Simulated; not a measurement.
**GaAs monolayer under uniaxial strain along a, the zigzag direction, with the width clamped**

Aim: how do the optical modes of GaAs monolayer shift and split under this strain?

Calculated with an electronic-structure code; DFT PBEsol, scalar-relativistic, plane waves, PAW; PAW set soft_1.

**1. Starting point**

The cell holds 2 atoms: 1 Ga and 1 As. Its edges and angles: a = 4.050 Å, b = 4.050 Å, c = 24.900 Å, α = 90.0°, β = 90.0°, γ = 120.0°. Vacuum lies along c. The height across the vacuum is the one that the program set for its solve, not the one typed.

**2. Relaxation**

The cell and atoms are relaxed, since residual forces and stress would shift the frequencies. The program lengthens the typed cell of 20.0 Å along the normal to 24.9 Å, as its cut-off of the electrostatics needs, and moves no atom.

input.yaml reads:

```yaml
crystal:
  lattice:
    - [4.05, 0.0, 0.0]
    - [-2.025, 3.5074, 0.0]
    - [0.0, 0.0, 20.0]
  atoms:
    - { symbol: Ga, position: [0.333333, 0.666667, 0.51375] }
    - { symbol: As, position: [0.666667, 0.333333, 0.48625] }
  periodic: [true, true, false]
kpoints:
  mp_grid: { grid: [9, 9, 1] }
hamiltonian:
  xc: pbesol
  pseudopotentials: { kind: paw, paw: { folder: soft_1 }, xc_functional: pbe }
scf:
  occupations: { method: gaussian, width: 0.02 }
output:
  forces: true
  stress: true
  eigenvalues: true
  write_density: true
  write_potential: true
  elf: true
  volumetric_format: npy
relax:
  adjacent_minimum: "off"
  f_tol: 0.005
  max_steps: 80
  cell: { stress_2d_tol: 0.02 }
```

Run with:

```bash
$ dft run input.yaml --threads 4 --pin off --max-ram 16384MiB --backend cpu --events-out ev --progress --plain --runs-dir out
```

Numbers of over 12 decimals in the logs are rounded to 6 here.

The log of the run:

```text
Warning: crystal.periodic: the lattice vector that does not repeat stood 0.000° off the slab's normal, 20.000 Å along it as the deck builds it. The run solves the slab on a vector along the normal, 24.900 Å long, with every atom where it was (on the deck's vector they left 19.45 Å outside them, and the widest stretch free of ions among them is 0.55 Å). A fractional position that the run reports is one of the run's ce [...]
Warning: the atoms were moved onto the symmetric positions of the space group found under crystal.symmetry.tolerance 1.0e-5 (fractional; no operation is sought that the atoms, as they stand in a round, miss by more than twice it, and no atom is moved by as much as it), and the run uses the moved positions. Before a round's move an operation carried an atom to 4.05e-6 Å from where it should land, the largest such dist [...]
crystal.periodic: the lattice vector that does not repeat stood 0.000° off the slab's normal, 20.000 Å along it as the deck builds it. The run solves the slab on a vector along the normal, 24.900 Å long, with every atom where it was (on the deck's vector they left 19.45 Å outside them, and the widest stretch free of ions among them is 0.55 Å). A fractional position that the run reports is one of the run's cell, which [...]
Engine: dft, aarch64-unknown-linux-gnu
Pseudopotentials: kind: paw
Pseudopotential: Ga, paw, valence charge 13, recommended cutoff 420 eV (normal), soft_1/Ga.paw
Pseudopotential: As, paw, valence charge 15, recommended cutoff 420 eV (normal), soft_1/As.paw
Functional definition: PBEsol
  exchange = pbesol_x
  correlation = pbesol_c
Crystal: 2 atoms, lattice volume = 353.704 Å³
Basis set: ecut = 420 eV, 6875 PW (Γ), exchange–correlation on 60×60×360 points (8 copies of the dense FFT grid, shifted against one another)
Bands: 18, of which v1, the nominal top of the filled ones, is band 14 counted from 1 (13 counted from 0)
Symmetry: 6 space group operations
Space group: P3m1 (ITA 156), of the structure as read, at distance tolerance 7.1e-5 Å
k-points: 12 of 81 (time reversal used)
Non-local potential: Ga, projectors of the file, l = 0: 2, l = 1: 2, l = 2: 3, l = 3: 1
Non-local potential: As, projectors of the file, l = 0: 2, l = 1: 2, l = 2: 3, l = 3: 1
PAW form: soft (Blöchl's): semilocal exchange-correlation on the pseudo side does not see the compensation charge
PAW frozen core: Ga, regenerated for the run's functional, and the local potential with it (the file was generated under x = pbe(κ = 0.804, μ = 0.219515), c = pbe(β = 0.066725))
PAW frozen core: As, regenerated for the run's functional, and the local potential with it (the file was generated under x = pbe(κ = 0.804, μ = 0.219515), c = pbe(β = 0.066725))
PAW one-centre angular grid: Ga, 590 points (default); XC on 64 Gauss nodes
PAW one-centre angular grid: As, 590 points (default); XC on 64 Gauss nodes
Initial density: superposition of atomic densities (neutral atoms: chi_scale 0, normalization atom)
Initial wavefunctions: pseudopotential atomic-orbital guess
Functional: x = pbesol(κ = 0.804, μ = 0.123457), c = pbesol(β = 0.046)
SCF iter   1: F=—  HF=-8556.179089 eV  |F-HF|=—  |Δ(HF+E_count)|=         —  Δρ=1.39e-2  dr2=1.16e0  ethr=3.10e-3  ⟨swp⟩=8.8  Hψ=1447  notcnv=0
preconditioner: auto → none  [insulator: Δε(μ)=1.099 eV  Ē_g=14.253 eV  σ=0.020 eV  W_gap=1.00  n_scr=14 (ndim 8)  ℏωp=8.4 eV  f_vac=0.793  D(μ)=0.00/eV (n_scr^D=0)  ε∞_Penn≈1.3]
SCF iter   2: F=—  HF=-8556.035654 eV  |F-HF|=—  |Δ(HF+E_count)|=   1.43e-1  Δρ=8.16e-3  dr2=8.26e-1  ethr=3.10e-3  ⟨swp⟩=4.8  Hψ=562  notcnv=0
SCF iter   3: F=—  HF=-8555.915150 eV  |F-HF|=—  |Δ(HF+E_count)|=   1.21e-1  Δρ=4.94e-3  dr2=1.96e-1  ethr=2.95e-3  ⟨swp⟩=3.4  Hψ=637  notcnv=0
SCF iter   4: F=—  HF=-8555.883670 eV  |F-HF|=—  |Δ(HF+E_count)|=   3.15e-2  Δρ=2.08e-3  dr2=1.85e-2  ethr=7.00e-4  ⟨swp⟩=3.9  Hψ=433  notcnv=0
SCF iter   5: F=—  HF=-8555.880222 eV  |F-HF|=—  |Δ(HF+E_count)|=   3.45e-3  Δρ=6.07e-4  dr2=6.33e-4  ethr=6.62e-5  ⟨swp⟩=3.7  Hψ=450  notcnv=0
SCF iter   6: F=—  HF=-8555.880385 eV  |F-HF|=—  |Δ(HF+E_count)|=   1.62e-4  Δρ=1.25e-4  dr2=2.21e-5  ethr=2.26e-6  ⟨swp⟩=2.5  Hψ=427  notcnv=0
SCF iter   7: F=—  HF=-8555.880396 eV  |F-HF|=—  |Δ(HF+E_count)|=   1.13e-5  Δρ=4.63e-5  dr2=3.74e-6  ethr=7.89e-8  ⟨swp⟩=2.9  Hψ=431  notcnv=0
iter 8 did not close the SCF: its close was put off until two iterations running show no level that it waits for move by more than its bar (scf_convergence_deferred on its scf_iter line)
SCF iter   8: F=-8555.880396 eV  HF=-8555.880396 eV  |F-HF|=5.59e-8  |Δ(HF+E_count)|=   2.13e-7  Δρ=4.45e-6  dr2=5.87e-8  ethr=3.57e-10  ⟨swp⟩=15.8  Hψ=2317  notcnv=0
SCF iter   9: F=-8555.880396 eV  HF=-8555.880396 eV  |F-HF|=1.88e-9  |Δ(HF+E_count)|=   1.18e-8  Δρ=8.39e-7  dr2=4.12e-9  ethr=2.10e-10  ⟨swp⟩=8.2  Hψ=1592  notcnv=0
SCF 1 converged in 9 iterations: F = -8555.880396 eV  dr2 = 4.12e-9
  greatest PAW one-centre occupation: 0.999 electrons in one spin orbital (limit 2), on the As atom at site 1 (counted from 0), in its partial waves of l = 2
relax step   1: F+E_penalty+E_count = -8555.88039637 eV  Δ(F+E_penalty+E_count) = +0.000e0 eV  max|allowed force component| = 5.484e-2 eV/Å  Δτ_max = 0.0000 Å  P = -1.069 N/m  Ω = 353.704 Å³  fix = [c, alpha, beta]  reactions: c -0.000 N/m  (9 SCF iters, dr2 threshold 1.00e-7 eV, accepted)
Crystal: 2 atoms, lattice volume = 347.619 Å³
Basis set: ecut = 420 eV, 6839 PW (Γ), exchange–correlation on 60×60×360 points (8 copies of the dense FFT grid, shifted against one another)
Initial density: handed on by an earlier stage of this run
Initial wavefunctions: those handed on with the density
iter 1 solved again at ethr=4.90e-6 eV; its pass at ethr=3.10e-3 eV (dr2=1.37e-3 eV) is discarded
SCF iter   1: F=—  HF=-8555.892193 eV  |F-HF|=—  |Δ(HF+E_count)|=         —  Δρ=4.58e-4  dr2=1.40e-3  ethr=4.90e-6  ⟨swp⟩=2.2  Hψ=1533  notcnv=0
preconditioner: auto → none  [insulator: Δε(μ)=1.150 eV  Ē_g=14.506 eV  σ=0.020 eV  W_gap=1.00  n_scr=14 (ndim 8)  ℏωp=8.4 eV  f_vac=0.807  D(μ)=0.00/eV (n_scr^D=0)  ε∞_Penn≈1.3]
SCF iter   2: F=—  HF=-8555.891842 eV  |F-HF|=—  |Δ(HF+E_count)|=   3.50e-4  Δρ=2.29e-4  dr2=6.32e-4  ethr=4.90e-6  ⟨swp⟩=3.0  Hψ=337  notcnv=0
SCF iter   3: F=—  HF=-8555.891793 eV  |F-HF|=—  |Δ(HF+E_count)|=   4.94e-5  Δρ=1.51e-4  dr2=4.31e-4  ethr=2.26e-6  ⟨swp⟩=3.2  Hψ=396  notcnv=0
SCF iter   4: F=—  HF=-8555.891716 eV  |F-HF|=—  |Δ(HF+E_count)|=   7.71e-5  Δρ=4.77e-5  dr2=6.81e-6  ethr=1.54e-6  ⟨swp⟩=2.0  Hψ=251  notcnv=0
SCF iter   5: F=—  HF=-8555.891722 eV  |F-HF|=—  |Δ(HF+E_count)|=   5.75e-6  Δρ=1.55e-5  dr2=4.98e-7  ethr=2.43e-8  ⟨swp⟩=2.8  Hψ=340  notcnv=0
SCF iter   6: F=-8555.891722 eV  HF=-8555.891722 eV  |F-HF|=1.00e-8  |Δ(HF+E_count)|=   3.96e-8  Δρ=4.35e-6  dr2=4.56e-8  ethr=7.14e-10  ⟨swp⟩=15.8  Hψ=1997  notcnv=0
SCF 2 converged in 6 iterations: F = -8555.891722 eV  dr2 = 4.56e-8
relax step   2: F+E_penalty+E_count = -8555.89172156 eV  Δ(F+E_penalty+E_count) = -1.133e-2 eV  max|allowed force component| = 4.901e-2 eV/Å  Δτ_max = 0.0073 Å  P = -0.488 N/m  Ω = 347.619 Å³  energy of the carried Pulay correction = +1.316e-4 eV  fix = [c, alpha, beta]  reactions: c -0.000 N/m  (6 SCF iters, dr2 threshold 2.00e-7 eV, accepted)
Crystal: 2 atoms, lattice volume = 343.138 Å³
Basis set: ecut = 420 eV, 6755 PW (Γ), exchange–correlation on 60×60×360 points (8 copies of the dense FFT grid, shifted against one another)
iter 1 solved again at ethr=2.25e-6 eV; its pass at ethr=3.10e-3 eV (dr2=6.30e-4 eV) is discarded
SCF iter   1: F=—  HF=-8555.894668 eV  |F-HF|=—  |Δ(HF+E_count)|=         —  Δρ=3.44e-4  dr2=6.54e-4  ethr=2.25e-6  ⟨swp⟩=3.2  Hψ=1505  notcnv=0
preconditioner: auto → none  [insulator: Δε(μ)=1.270 eV  Ē_g=14.551 eV  σ=0.020 eV  W_gap=1.00  n_scr=14 (ndim 8)  ℏωp=8.5 eV  f_vac=0.808  D(μ)=0.00/eV (n_scr^D=0)  ε∞_Penn≈1.3]
SCF iter   2: F=—  HF=-8555.894542 eV  |F-HF|=—  |Δ(HF+E_count)|=   1.26e-4  Δρ=1.55e-4  dr2=2.90e-4  ethr=2.25e-6  ⟨swp⟩=3.2  Hψ=399  notcnv=0
SCF iter   3: F=—  HF=-8555.894523 eV  |F-HF|=—  |Δ(HF+E_count)|=   1.92e-5  Δρ=1.05e-4  dr2=1.72e-4  ethr=1.04e-6  ⟨swp⟩=3.2  Hψ=369  notcnv=0
SCF iter   4: F=—  HF=-8555.894502 eV  |F-HF|=—  |Δ(HF+E_count)|=   2.09e-5  Δρ=4.43e-5  dr2=1.20e-5  ethr=6.15e-7  ⟨swp⟩=2.0  Hψ=245  notcnv=0
SCF iter   5: F=—  HF=-8555.894502 eV  |F-HF|=—  |Δ(HF+E_count)|=   2.34e-7  Δρ=1.33e-5  dr2=5.49e-7  ethr=4.28e-8  ⟨swp⟩=2.4  Hψ=357  notcnv=0
SCF iter   6: F=-8555.894502 eV  HF=-8555.894502 eV  |F-HF|=1.71e-8  |Δ(HF+E_count)|=   2.13e-7  Δρ=2.95e-6  dr2=1.77e-8  ethr=7.14e-10  ⟨swp⟩=14.9  Hψ=1956  notcnv=0
SCF 3 converged in 6 iterations: F = -8555.894502 eV  dr2 = 1.77e-8
relax step   3: F+E_penalty+E_count = -8555.89450182 eV  Δ(F+E_penalty+E_count) = -2.780e-3 eV  max|allowed force component| = 1.149e-2 eV/Å  Δτ_max = 0.0043 Å  P = +0.049 N/m  Ω = 343.138 Å³  energy of the carried Pulay correction = +2.300e-4 eV  fix = [c, alpha, beta]  reactions: c +0.000 N/m  (6 SCF iters, dr2 threshold 2.00e-7 eV, accepted)
[...]
relax step   4: F+E_penalty+E_count = -8555.89453290 eV  Δ(F+E_penalty+E_count) = -3.108e-5 eV  max|allowed force component| = 1.124e-4 eV/Å  Δτ_max = 0.0017 Å  P = -0.002 N/m  Ω = 343.470 Å³  energy of the carried Pulay correction = +2.227e-4 eV  fix = [c, alpha, beta]  reactions: c -0.000 N/m  (6 SCF iters, dr2 threshold 8.25e-9 eV, accepted)
Basis set: ecut = 420 eV, 6779 PW (Γ), exchange–correlation on 54×54×360 points (8 copies of the dense FFT grid, shifted against one another)
Initial wavefunctions: pseudopotential atomic-orbital guess (no wavefunctions were taken with the density)
iter 1 solved again at ethr=2.86e-7 eV; its pass at ethr=3.10e-3 eV (dr2=8.00e-5 eV) is discarded
SCF iter   1: F=—  HF=-8555.894304 eV  |F-HF|=—  |Δ(HF+E_count)|=         —  Δρ=1.25e-5  dr2=1.67e-7  ethr=2.86e-7  ⟨swp⟩=5.1  Hψ=2151  notcnv=0
preconditioner: auto → none  [insulator: Δε(μ)=1.274 eV  Ē_g=14.536 eV  σ=0.020 eV  W_gap=1.00  n_scr=14 (ndim 8)  ℏωp=8.5 eV  f_vac=0.808  D(μ)=0.00/eV (n_scr^D=0)  ε∞_Penn≈1.3]
SCF iter   2: F=—  HF=-8555.894307 eV  |F-HF|=—  |Δ(HF+E_count)|=   3.54e-6  Δρ=1.01e-5  dr2=1.42e-7  ethr=5.95e-10  ⟨swp⟩=3.3  Hψ=533  notcnv=0
SCF iter   3: F=—  HF=-8555.894307 eV  |F-HF|=—  |Δ(HF+E_count)|=   3.44e-8  Δρ=1.90e-6  dr2=4.65e-8  ethr=5.08e-10  ⟨swp⟩=2.0  Hψ=324  notcnv=0
SCF iter   4: F=—  HF=-8555.894307 eV  |F-HF|=—  |Δ(HF+E_count)|=   1.32e-8  Δρ=1.19e-6  dr2=3.98e-8  ethr=1.66e-10  ⟨swp⟩=3.6  Hψ=443  notcnv=0
SCF iter   5: F=—  HF=-8555.894307 eV  |F-HF|=—  |Δ(HF+E_count)|=   7.33e-9  Δρ=2.87e-7  dr2=1.86e-10  ethr=1.42e-10  ⟨swp⟩=2.0  Hψ=250  notcnv=0
SCF iter   6: F=—  HF=-8555.894307 eV  |F-HF|=—  |Δ(HF+E_count)|=  2.18e-11  Δρ=1.26e-7  dr2=3.02e-11  ethr=1.00e-12  ⟨swp⟩=3.2  Hψ=441  notcnv=0
SCF iter   7: F=-8555.894307 eV  HF=-8555.894307 eV  |F-HF|=2.00e-11  |Δ(HF+E_count)|=  3.64e-12  Δρ=3.01e-8  dr2=1.38e-12  ethr=1.00e-12  ⟨swp⟩=8.2  Hψ=1336  notcnv=0
SCF 5 converged in 7 iterations: F = -8555.894307 eV  dr2 = 1.38e-12
relax step   5: F+E_penalty+E_count = -8555.89430742 eV  Δ(F+E_penalty+E_count) = +2.255e-4 eV  max|allowed force component| = 8.145e-5 eV/Å  Δτ_max = 0.0000 Å  P = -0.002 N/m  Ω = 343.470 Å³  fix = [c, alpha, beta]  reactions: c -0.000 N/m  stress off target by 2.16e-3 N/m on what of the cell is left free  SCF on the basis re-selected at this cell (its energy is not comparable with the rows above)  (7 SCF iters)
basis re-selected at this cell: Δ(F+E_penalty+E_count) = +2.255e-4 eV, ΔP = -0.000 N/m vs the last step (what re-selecting the basis moved, of the pressure what is left beyond the Pulay correction that the steps carried, after the strain that the cell walked since its last selection, with what the two solves' SCF thresholds leave and, on support functions, any second-order correction that the steps lacked; it is no measure of the basis error at this ecutwfc). The dense FFT grid was sized anew with the basis: this SCF ran on 27×27×180 points, the steps before it on 30×30×180, so part of this shift can come from that change (see relax.cell in the input reference). [rest of the remark cut]
SCF converged after 7 iterations
Free energy (F): -8555.894307 eV
Harris-Foulkes:  -8555.894307 eV  (|F-HF|=2.00e-11)
Internal energy: -8555.894307 eV  (E = F + TS)
E sigma→0 (E₀):  -8555.894307 eV
Fermi energy:    -4.620002 eV
--- Per-component energies (eV) ---
  E_band       = -671.525743
  E_kinetic    = 208.234153
  E_local      = -32246.554079  (includes V_loc(G=0)·N_el)
  E_nonlocal   = -485.563762
  E_hartree    = 16248.336095
  E_xc         = -131.820127
  E_vxc        = -128.302543  (∫ρ·V_xc dr)
  E_paw        = -3920.814995  (= ΣΔE_a)
  E_vpaw       = -516.011470  (= ΣTr[D̂ρ^β])
  E_aug_tail   = -0.000207  (compensation charges beyond the density's cutoff)
  E_ewald      = 11770.459207
  E_core_change = 1.829409  (= ΣΔE_core)
  E_smearing   = -0.000000  (= −TS)
  E_closure    = -0.000000  (closes the sum)
  Σ components = -8555.894307   (vs F -8555.894307, Δ=0.00e0)
--- Forces (eV/Å), atoms counted from 1 ---
  atom   1  Ga     0.00000000     0.00000000    -0.00008165
  atom   2  As     0.00000000     0.00000000     0.00008125
  max |Σ_I F_I| component: 3.99e-7 eV/Å
--- 2D stress c σ (N/m, compression-positive) ---
       -0.002157      -0.000000      -0.000000
       -0.000000      -0.002157      -0.000000
       -0.000000      -0.000000      -0.000000
  P = ½ c Tr σ = -0.0022 N/m
--- Band table (eV; the first three rows and the last of 12) ---
  k-point 0: bands = [... 10 lower, -16.5351, -7.7705, -5.3705, -5.3705, -3.9832, -1.7370 (-1.7370°), -0.1935, -0.1918]
  k-point 1: bands = [... 10 lower, -16.4156, -7.8348, -6.4670, -5.6134, -2.9747, -1.6007 (-1.6008°), -0.3539, -0.0361]
  k-point 2: bands = [... 10 lower, -16.0713, -8.8160, -6.8369, -6.1141, -2.5788, -1.6032 (-1.6032°), 0.0732, 0.4185]
  k-point 11: bands = [... 10 lower, -14.7505, -11.3049, -8.5712, -5.2570, -3.4102, 0.2052, 1.4112, 2.1066]
  ° read free of the cell's end (the report's vacuum.weakly_bound_levels)
--- Relaxed structure (4 steps of the walk, 4 accepted, 1 SCFs on fresh bases) ---
  F+E_penalty+E_count = -8555.89430742 eV   max|allowed force component| = 8.145e-5 eV/Å   (the final SCF, on the basis selected at the relaxed cell)
  cell:  # Å, volume = 343.4698 Å³
    - [3.990977, 0.0, 0]
    - [-1.995489, 3.456288, 0]
    - [0, 0, 24.900000]
  atoms:
    - { symbol: Ga, position: [0.333333, 0.666667, 0.412835] }
    - { symbol: As, position: [0.666667, 0.333333, 0.390378] }
```

It took 13 s on 4 threads of Arm Neoverse V1, shared host; peak memory 0.64 GiB.

The steps of the relaxation:

```
step  energy less that of the first step (eV)  largest force component (eV/Å)  volume (Å³)
   1                                   0.0000                          0.0548       353.70
   2                                  -0.0113                          0.0490       347.62
   3                                  -0.0141                          0.0115       343.14
   4                                  -0.0141                          0.0001       343.47
  5*                                  -0.0139                          0.0001       343.47
```

Relaxation steps marked * repeat the geometry before them on a plane-wave basis chosen anew for their cell, so energy and pressure can jump there.

Forces are held to the 6 operations that the run works with; a distortion that breaks them can't arise in this run.

```
cell as run  before  after  change
      a (Å)   4.050  3.991  -1.5 %
      b (Å)   4.050  3.991  -1.5 %
```

Final coordinates:

```
Ga As
1.0
     3.99098    0.00000    0.00000
    -1.99549    3.45629    0.00000
     0.00000    0.00000   24.90000
Ga As
1 1
Direct
  0.33333 0.66667 0.41284
  0.66667 0.33333 0.39038
```

This step gave:

```yaml
gap_on_the_k_mesh: 1.274 eV
area_per_atom: 6.897 Å²
```

Valence density in the ac plane at fractional y = 0.333, with atoms of As within 0.2 Å of it. It is the smooth field of the valence electrons, not physical close to the nuclei.

Ten steps, logarithmic in the rise over the least value, from '_' (0 e/Å³) to '@' (22 e/Å³), each cell a mean:
```
____________________________
____________________________
____________________________
____________________________
____________________________
____________________________
____________________________
____________________________
____________________________
____________________________
____________________________
____________________________
____________________________
................::::::::....
..........::::++%%@@@@**--::
____________..::::----::....
____________________________
____________________________
____________________________
____________________________
____________________________
____________________________
____________________________
____________________________
```
Columns run along a (4.0 Å), rows up along c (24.9 Å). Atoms in or near the plane, at fractional coordinates: As at (0.67, 0.39).

ELF in the ac plane at fractional y = 0.333, with atoms of As within 0.2 Å of it. It is the smooth field of the valence electrons, not physical close to the nuclei.

Ten even steps from '_' (0.00) to '@' (0.77), each cell a mean:
```
____________________________
____________________________
____________________________
____________________________
____________________________
____________________________
____________________________
____________________________
____________________________
____________________________
____________________________
____________________________
::::::::::::--==========----
**======++####%%########%%##
**==----**%%%%**--..::++%%%%
==::....--##@@@@@@@@@@@@@@%%
..________::==**######**++--
________________......______
____________________________
____________________________
____________________________
____________________________
____________________________
____________________________
```
Columns run along a (4.0 Å), rows up along c (24.9 Å). Atoms in or near the plane, at fractional coordinates: As at (0.67, 0.39).

Electrostatic potential energy in the ac plane at fractional y = 0.333, with atoms of As within 0.2 Å of it. With pseudopotentials it is smooth inside the atoms' cores, unlike the true potential.

Ten even steps from '0' (-8.8 eV) to '9' (0.4 eV), each cell a mean:
```
99999999999999
99999999999999
99999999999999
99999999999999
99999999999999
99999999999999
99999999999999
99999999999999
99999999999999
99999999999999
99999999999999
99999999999999
88888899999998
54445553322345
44344200597100
88888753222346
99999999999999
99999999999999
99999999999999
99999999999999
99999999999999
99999999999999
99999999999999
99999999999999
```
Columns run along a (4.0 Å; values clipped at the 3rd and 97th percentile), rows up along c (24.9 Å). Atoms in or near the plane, at fractional coordinates: As at (0.67, 0.39).

(Continued in part 2 of 3.)

[Logs are printed without paths, hosts, clocks, repeated set-up lines and the standing remarks that a program may print on its own settings, such as how far it seeks lower states.]

[Hosts, paths, dates, database ids (printed as entryN), source tags and the programs' standing remarks are cut or masked in the printed files.]
